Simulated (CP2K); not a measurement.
## Inner-shell spectrum of chlorooxirane

Where do the core excitations of chlorooxirane lie (Cl L₂,₃ and C K edges), and which settings decide that?

Method: linear-response TDDFT with core-valence separation, all-electron GAPW, in CP2K 2026.2.

## 1. Starting point

Bond lengths: Cl1–C2 1.741 Å, C2–C3 1.499 Å, C2–O4 1.430 Å, C3–O4 1.435 Å, C2–H5 1.081 Å, C3–H6 1.082 Å, C3–H7 1.082 Å. Angles: Cl1–C2–C3 119.7°, Cl1–C2–O4 119.1°, Cl1–C2–H5 111.9°, C3–C2–O4 58.6°, C3–C2–H5 119.6°, O4–C2–H5 118.4°, C2–C3–O4 58.3°, C2–C3–H6 118.2°, C2–C3–H7 119.0°, O4–C3–H6 117.5°, O4–C3–H7 117.3°, H6–C3–H7 114.9°, C2–O4–C3 63.1°.

## 2. Relaxing the start structure

The start structure is a rough guess, built from the bonding pattern.

File run.inp:

```
&GLOBAL
  PROJECT mol
  RUN_TYPE GEO_OPT
  PRINT_LEVEL LOW
  PREFERRED_DIAG_LIBRARY SCALAPACK
&END GLOBAL
&MOTION
  &GEO_OPT
    OPTIMIZER BFGS
    MAX_ITER 60
    MAX_FORCE 6.0E-4
    MAX_DR 6.0E-3
    RMS_DR 3.0E-3
  &END GEO_OPT
&END MOTION
&FORCE_EVAL
  &DFT
    BASIS_SET_FILE_NAME BASIS_MOLOPT_UZH
    POTENTIAL_FILE_NAME POTENTIAL_UZH
    CHARGE 0
    &MGRID
      CUTOFF 320
      REL_CUTOFF 40
    &END MGRID
    &SCF
      EPS_SCF 1.0E-6
      MAX_SCF 60
    &END SCF
    &XC
      &XC_FUNCTIONAL PBE
      &END XC_FUNCTIONAL
    &END XC
  &END DFT
  &SUBSYS
    &CELL
      ABC 11 11 11
      PERIODIC XYZ
    &END CELL
    &TOPOLOGY
      &CENTER_COORDINATES
      &END CENTER_COORDINATES
    &END TOPOLOGY
    &COORD
      Cl    1.806000   -1.095700   -0.187100
      C     0.670500    0.203700    0.040300
      C    -0.800600   -0.071300   -0.051300
      O    -0.161600    0.204200    1.203700
      H     1.061000    1.147600   -0.313700
      H    -1.439900    0.697100   -0.465300
      H    -1.135300   -1.085600   -0.226600
    &END COORD
    &KIND Cl
      BASIS_SET TZV2P-MOLOPT-PBE-GTH-q7
      POTENTIAL GTH-PBE-q7
    &END KIND
    &KIND C
      BASIS_SET TZV2P-MOLOPT-PBE-GTH-q4
      POTENTIAL GTH-PBE-q4
    &END KIND
    &KIND O
      BASIS_SET TZV2P-MOLOPT-PBE-GTH-q6
      POTENTIAL GTH-PBE-q6
    &END KIND
    &KIND H
      BASIS_SET TZV2P-MOLOPT-PBE-GTH-q1
      POTENTIAL GTH-PBE-q1
    &END KIND
  &END SUBSYS
&END FORCE_EVAL
```

The run is started by

```sh
OMP_NUM_THREADS=2 cp2k.psmp -i run.inp -o run.out
```

Numbers of over 12 decimals in the logs are rounded to 6 here.

The log of the run:

```text
 [... set-up and first SCF ...]
    14 DIIS/Diag.  0.42E-06    0.6     0.00000039       -44.1152108200 -9.74E-12
  *** SCF run converged in    14 steps ***
  Electronic density on regular grids:        -23.9999999482        0.0000000518
  Core density on regular grids:               23.9999999984       -0.0000000016
  Total charge density on r-space grids:        0.0000000502
  Total charge density g-space grids:           0.0000000502
  Overlap energy of the core charge distribution:               1.22763e-06
[...]
Total charge density on r-space grids:        0.0000000884
  Total charge density g-space grids:           0.0000000884
  Overlap energy of the core charge distribution:               9.62147e-07
  Self energy of the core charge distribution:               -106.125687
  Core Hamiltonian energy:                                     29.274812
  Hartree energy:                                              43.655005
  Exchange-correlation energy:                                -10.922159
  Total energy:                                               -44.118028
 ENERGY| Total FORCE_EVAL ( QS ) energy [hartree]            -44.118028
```

It took 67 s on 2 threads of Arm Neoverse V2, shared host; peak memory 0.73 GiB; 1.8 min of CPU time.

The optimisation converged. Bond lengths (Å): Cl1–C2 1.778, C2–C3 1.467, C2–O4 1.413, C3–O4 1.467, C–H 1.091 to 1.093.

## 3. Cl L₂,₃ edge, PBEh(45%), aug-pc-1

One atom of each bonding pattern is excited: Cl1 (bonded to C).

File run.inp:

```
&GLOBAL
  PROJECT mol
  RUN_TYPE ENERGY
  PRINT_LEVEL LOW
  PREFERRED_DIAG_LIBRARY SCALAPACK
&END GLOBAL
&FORCE_EVAL
  &DFT
    BASIS_SET_FILE_NAME EMSL_BASIS_SETS
    POTENTIAL_FILE_NAME POTENTIAL
    AUTO_BASIS RI_XAS MEDIUM
    CHARGE 0
    &MGRID
      CUTOFF 300
      REL_CUTOFF 50
      NGRIDS 5
    &END MGRID
    &QS
      METHOD GAPW
    &END QS
    &POISSON
      PERIODIC NONE
      PSOLVER WAVELET
    &END POISSON
    &SCF
      SCF_GUESS ATOMIC
      EPS_SCF 1.0E-07
      MAX_SCF 60
    &END SCF
    &RELATIVISTIC
      METHOD ZORA
      ZORA_TYPE MP
      TRANSFORMATION ATOM
    &END RELATIVISTIC
    &XC
      &XC_FUNCTIONAL
        &HYB_GGA_XC_PBEH
          _BETA 0.45
        &END HYB_GGA_XC_PBEH
      &END XC_FUNCTIONAL
      &HF
        FRACTION 0.45
        &MEMORY
          MAX_MEMORY 4800
        &END MEMORY
      &END HF
    &END XC
    &XAS_TDP
      &DONOR_STATES
        DEFINE_EXCITED BY_INDEX
        ATOM_LIST 1
        STATE_TYPES 2p
        N_SEARCH 8
        LOCALIZE
      &END DONOR_STATES
      TAMM_DANCOFF T
      N_EXCITED 16
      EXCITATIONS RCS_SINGLET
      EXCITATIONS RCS_TRIPLET
      SOC
      GRID Cl 150 200
      &KERNEL
        RI_REGION 3
        &XC_FUNCTIONAL
          &HYB_GGA_XC_PBEH
            _BETA 0.45
          &END HYB_GGA_XC_PBEH
        &END XC_FUNCTIONAL
        &EXACT_EXCHANGE
          FRACTION 0.45
        &END EXACT_EXCHANGE
      &END KERNEL
    &END XAS_TDP
    &LOCALIZE
    &END LOCALIZE
  &END DFT
  &SUBSYS
    &CELL
      ABC 12 12 12
      PERIODIC NONE
    &END CELL
    &TOPOLOGY
      &CENTER_COORDINATES
      &END CENTER_COORDINATES
    &END TOPOLOGY
    &COORD
      Cl    1.821561   -1.109865   -0.145252
      C     0.638485    0.207248    0.023660
      C    -0.796316   -0.070085   -0.103005
      O    -0.160832    0.210207    1.188658
      H     1.084614    1.159944   -0.265534
      H    -1.474048    0.708684   -0.461515
      H    -1.113464   -1.106133   -0.237012
    &END COORD
    &KIND Cl
      BASIS_SET aug-pc-1
      POTENTIAL ALL
    &END KIND
    &KIND C
      BASIS_SET aug-pc-1
      POTENTIAL ALL
    &END KIND
    &KIND O
      BASIS_SET aug-pc-1
      POTENTIAL ALL
    &END KIND
    &KIND H
      BASIS_SET aug-pc-1
      POTENTIAL ALL
    &END KIND
  &END SUBSYS
&END FORCE_EVAL
```

The log of the run:

```text
[banner, memory and clock lines left out]
 [... set-up lines ...]
 [... banner ...]
 TOTAL NUMBERS AND MAXIMUM NUMBERS
  Total number of            - Atomic kinds:                                   4
                             - Atoms:                                          7
                             - Shell sets:                                    47
                             - Shells:                                        53
                             - Primitive Cartesian functions:                 89
                             - Cartesian basis functions:                    131
                             - Spherical basis functions:                    123
  Maximum angular momentum of the orbital basis functions:                     2
 SCF PARAMETERS         Density guess:                                    ATOMIC
                        max_scf:                                              60
                        max_scf_history:                                       0
                        max_diis:                                              4
                        eps_scf:                                        1.00E-07
                        eps_scf_history:                                0.00E+00
                        eps_diis:                                       1.00E-01
                        eps_eigval:                                     1.00E-05
                        level_shift [a.u.]:                             0.000000
                        Mixing method:                           DIRECT_P_MIXING
                        No outer SCF
 Extrapolation method: initial_guess
 Number of electrons:                                                         40
 Number of occupied orbitals:                                                 20
 Number of molecular orbitals:                                                20
 Number of orbital functions:                                                123
 Number of independent orbital functions:                                    123
 SCF WAVEFUNCTION OPTIMIZATION
  Step     Update method      Time    Convergence         Total energy    Change
     1 P_Mix/Diag. 0.40E+00    6.1     0.42924630      -616.1148515497 -6.16E+02
     2 P_Mix/Diag. 0.40E+00    1.5     0.27975624      -615.6320878687  4.83E-01
     3 P_Mix/Diag. 0.40E+00    1.5     0.16944200      -615.4204247927  2.12E-01
     4 P_Mix/Diag. 0.40E+00    1.5     0.10184178      -615.3224149390  9.80E-02
     5 P_Mix/Diag. 0.40E+00    1.5     0.06440950      -615.2743456219  4.81E-02
     6 DIIS/Diag.  0.48E-02    1.5     0.04373907      -615.2494853361  2.49E-02
     7 DIIS/Diag.  0.12E-02    1.5     0.00049586      -615.2181216934  3.14E-02
     8 DIIS/Diag.  0.18E-02    1.5     0.00128420      -615.2181193049  2.39E-06
     9 DIIS/Diag.  0.38E-03    1.5     0.00031768      -615.2181236362 -4.33E-06
    10 DIIS/Diag.  0.51E-04    1.5     0.00002600      -615.2181238523 -2.16E-07
    11 DIIS/Diag.  0.12E-04    1.5     0.00000753      -615.2181238554 -3.12E-09
    12 DIIS/Diag.  0.93E-05    1.5     0.00000433      -615.2181238555 -1.37E-10
    13 DIIS/Diag.  0.46E-05    1.5     0.00000171      -615.2181238556 -3.29E-11
    14 DIIS/Diag.  0.82E-06    1.5     0.00000055      -615.2181238556 -6.93E-12
    15 DIIS/Diag.  0.23E-06    1.5     0.00000020      -615.2181238556 -9.09E-13
    16 DIIS/Diag.  0.73E-07    1.5     0.00000005      -615.2181238556 -9.09E-13
  *** SCF run converged in    16 steps ***
  Electronic density on regular grids:        -27.4455218661       12.5544781339
  Core density on regular grids:               40.0000000000       -0.0000000000
  Hard and soft densities (Lebedev):         -190.2629835834     -177.7085059726
  Total Rho_soft + Rho1_hard - Rho1_soft      -39.9999994768
  Total charge density (r-space):               0.0000005232
  Total Rho_soft + Rho0_soft (g-space):        -0.0000001677
  Overlap energy of the core charge distribution:               2.78084e-06
  Self energy of the core charge distribution:               -334.209462
  Core Hamiltonian energy:                                   -287.511174
  Hartree energy:                                              99.265254
  Exchange-correlation energy:                                 -8.262004
  Hartree-Fock Exchange energy:                               -21.213981
  GAPW| Exc from hard and soft atomic rho1:                   -19.011343
  GAPW| local Eh = 1 center integrals:                        -44.275417
  Total energy:                                              -615.218124
  !===========================================================================!
  !                              XAS TDP                                      !
  !    Starting TDDFPT driven X-rays absorption spectroscopy calculations     !
  !===========================================================================!
  # Create and initialize the XAS_TDP environment
 LOCALIZE| The spread relative to a set of orbitals is computed
 LOCALIZE| Orbitals to be localized: Those with index between          1 and        8
 LOCALIZE| Spread defined by the Berry phase operator
 LOCALIZE| Optimal unitary transformation generated by Jacobi algorithm
  XAS_TDP| Reference calculation: Restricted Closed-Shell Kohn-Sham
  XAS_TDP| Tamm-Dancoff Approximation (TDA): On
  XAS_TDP| Transition Dipole Representation: VELOCITY
  XAS_TDP| EPS_PGF_XAS: 1.0E-05 (= EPS_PGF_ORB)
  XAS_TDP| EPS_FILTER: 1.0E-10
  XAS_TDP| Radial Grid(s) Info: Kind,  na,  nr
                                  Cl, 150, 200
  XAS_TDP| RI Region's Radius:  3.00 Ang
  XAS_TDP| XC Kernel Functional(s) used for the kernel:
 [... set-up lines ...]
  XAS_TDP| Exact Exchange Kernel: Yes
  EXACT_EXCHANGE| Scale: 0.450
  EXACT_EXCHANGE| Potential : Coulomb
  EXACT_EXCHANGE| EPS_SCREENING: 1.0E-08
  XAS_TDP| Overlap matrix occupation:  1.00
  # Localizing core orbitals for better identification
    Spread Functional     sum_in -w_i ln(|z_in|^2)    sum_in w_i(1-|z_in|^2)
                          sum_in w_i(1-|z_in|^2)/n
    Initial Spread (Berry) :                 1.1122692959        1.1094932201
                                             0.1386866525
    Localization by iterative Jacobi rotation
    Localization  for spin   1 converged in   2926 iterations
    Spread Functional     sum_in -w_i ln(|z_in|^2)    sum_in w_i(1-|z_in|^2)
                          sum_in w_i(1-|z_in|^2)/n
    Total Spread (Berry) :                   0.9345087101        0.9327689033
                                             0.1165961129
  # Diagonalize localized MOs wrt the KS matrix in the subspace of each excited
    atom for better donor state identification.
  # Assign the relevant subset of the    8  lowest energy MOs to excited atoms
                    Associated    Associated        Distance to   MO spread (Ang^2)
  Spin  MO index    atom index     atom kind    MO center (Ang)   -w_i ln(|z_ij|^2)
     1         1             1            Cl          1.242E-06           3.130E-03
     1         5             1            Cl          1.438E-03           6.536E-02
     1         6             1            Cl          1.355E-03           5.754E-02
     1         7             1            Cl          1.993E-05           5.746E-02
     1         8             1            Cl          2.331E-05           5.744E-02
  # Integrating the xc kernel on the atomic grids ...
      Excited atom, natoms in RI_REGION:
                 1                    6
  # Computing the RI 3-center Coulomb integrals ...
  # Computing the RI 3-center Exchange integrals for batch    1(/   1) of 1 atoms of kind: Cl
  # Start of calculations for donor state of type 2p for atom   1 of kind Cl
    The following localized MO(s) have been associated with the donor state(s)
    based on the overlap with the components of a minimal STO basis:
                                             Spin   MO index     overlap(sum)
                                                1          6          1.66136
                                                1          7          1.49458
                                                1          8          1.42419
    The next best overlap for spin 1 is 0.00832 for MO with index    5
    Mulliken population analysis retricted to the associated MO(s) yields:
                                                  Spin  MO index     charge
                                                     1         6      1.001
                                                     1         7      1.000
                                                     1         8      1.001
    Calculations done:
    First singlet XAS excitation energy (eV):                199.641073
    First triplet XAS excitation energy (eV):                199.412911
    First SOC XAS excitation energy (eV):                    198.889333
  !===========================================================================!
  !     End of TDDFPT driven X-rays absorption spectroscopy calculations      !
  !===========================================================================!
 ENERGY| Total FORCE_EVAL ( QS ) energy [hartree]           -615.218124
```

Elapsed: 36 s, on 2 threads; peak memory 1.3 GiB.

123 basis functions. The leading line of an atom is its first one with 35 % of the strongest within 2.5 eV of its lowest line over the strength cut. The first lines with a strength over 0.0003, states within 0.01 eV together:

| atom | energy (eV) | states | strength, one atom |
| --- | --- | --- | --- |
| Cl1 (bonded to C) | 199.03 | 2 | 0.0065 |
|  | 200.55 | 2 | 0.0043 |
|  | 201.55 | 2 | 0.0010 |
|  | 201.67 | 2 | 0.0007 |
|  | 201.70 | 1 | 0.0012 |
|  | 202.86 | 1 | 0.0004 |
|  | 203.00 | 1 | 0.0005 |

Broadened with Gaussians of full width 0.5 eV, alike atoms added (oscillator strength per eV; rows of zeros left out):

| E (eV) | sum |
| --- | --- |
| 198.50 | 0.001 |
| 198.75 | 0.005 |
| 199.00 | 0.012 |
| 199.25 | 0.007 |
| 199.50 | 0.001 |
| 200.25 | 0.003 |
| 200.50 | 0.008 |
| 200.75 | 0.005 |
| 201.00 | 0.001 |
| 201.25 | 0.001 |
| 201.50 | 0.004 |
| 201.75 | 0.005 |
| 202.00 | 0.002 |
| 202.25 | 0.001 |
| 202.50 | 0.002 |
| 202.75 | 0.003 |
| 203.00 | 0.005 |
| 203.25 | 0.005 |
| 203.50 | 0.003 |
| 203.75 | 0.003 |
| 204.00 | 0.005 |
| 204.25 | 0.005 |
| 204.50 | 0.006 |
| 204.75 | 0.005 |
| 205.00 | 0.003 |
| 205.25 | 0.002 |
| 205.50 | 0.002 |
| 205.75 | 0.002 |
| 206.00 | 0.002 |
| 206.25 | 0.002 |
| 206.50 | 0.001 |

## 4. GW2X correction, Cl L₂,₃ edge

Changed: GW2X switched on. The orbitals of the earlier run with this functional and basis are copied in, so most of the SCF is skipped.

run.inp, as its differences from that of step 3:

```diff
@@ -25,3 +25,3 @@
     &SCF
-      SCF_GUESS ATOMIC
+      SCF_GUESS RESTART
       EPS_SCF 1.0E-07
@@ -72,2 +72,4 @@
       &END KERNEL
+      &GW2X
+      &END GW2X
     &END XAS_TDP
```

The log of the run:

```text
 [... SCF ...]
 Total energy:                                              -615.218124
 [...]
  # Start of calculations for donor state of type 2p for atom   1 of kind Cl
    The following localized MO(s) have been associated with the donor state(s)
    based on the overlap with the components of a minimal STO basis:
                                             Spin   MO index     overlap(sum)
                                                1          6          1.66136
                                                1          7          1.49458
                                                1          8          1.42419
    The next best overlap for spin 1 is 0.00832 for MO with index    5
    Mulliken population analysis retricted to the associated MO(s) yields:
                                                  Spin  MO index     charge
                                                     1         6      1.001
                                                     1         7      1.000
                                                     1         8      1.001
    - GW2X correction for donor MO with spin  1 and MO index    6:
                             iteration                convergence (eV)
                                     1                        9.910489
                                     2                        0.975223
                                     3                        0.004639
      Final GW2X shift for this donor MO (eV):   3.690698
    - GW2X correction for donor MO with spin  1 and MO index    7:
                             iteration                convergence (eV)
                                     1                        9.956070
[...]
Final GW2X shift for this donor MO (eV):   3.778318
    - GW2X correction for donor MO with spin  1 and MO index    8:
                             iteration                convergence (eV)
[...]
2                        0.988545
                                     3                        0.004772
      Final GW2X shift for this donor MO (eV):   3.778018
    Calculations done:
    First singlet XAS excitation energy (eV):                203.419119
    First triplet XAS excitation energy (eV):                203.107679
    First SOC XAS excitation energy (eV):                    202.611028
    Ionization potentials for XPS (GW2X + SOC):              208.604515
                                                             207.174044
                                                             207.029666
  !===========================================================================!
  !     End of TDDFPT driven X-rays absorption spectroscopy calculations      !
  !===========================================================================!
 ENERGY| Total FORCE_EVAL ( QS ) energy [hartree]           -613.872975
```

Elapsed: 14 s, on 2 threads; peak memory 1.2 GiB; 22 s of CPU time.

The closing ENERGY line (-613.873 Ha) differs from the SCF total energy (-615.218 Ha); it is printed after the GW2X step and isn't used here.

The lowest line over the strength cut lies at 202.80 eV, against 199.03 eV (PBEh(45%), aug-pc-1).

Core ionisation energies at this level: Cl1 207.03/207.17/208.60 eV; the 2p½ level lies 1.50 eV above the 2p3/2 pair.

(Part 1 of 3 ends here.)

[Banner, clock and machine lines of the logs are left out without a mark of their own.]

[Logs are printed without paths, hosts, clocks, repeated set-up lines and the standing remarks that a program may print on its own settings, such as how far it seeks lower states.]

[Hosts, paths, dates, database ids (printed as entryN), source tags and the programs' standing remarks are cut or masked in the printed files.]
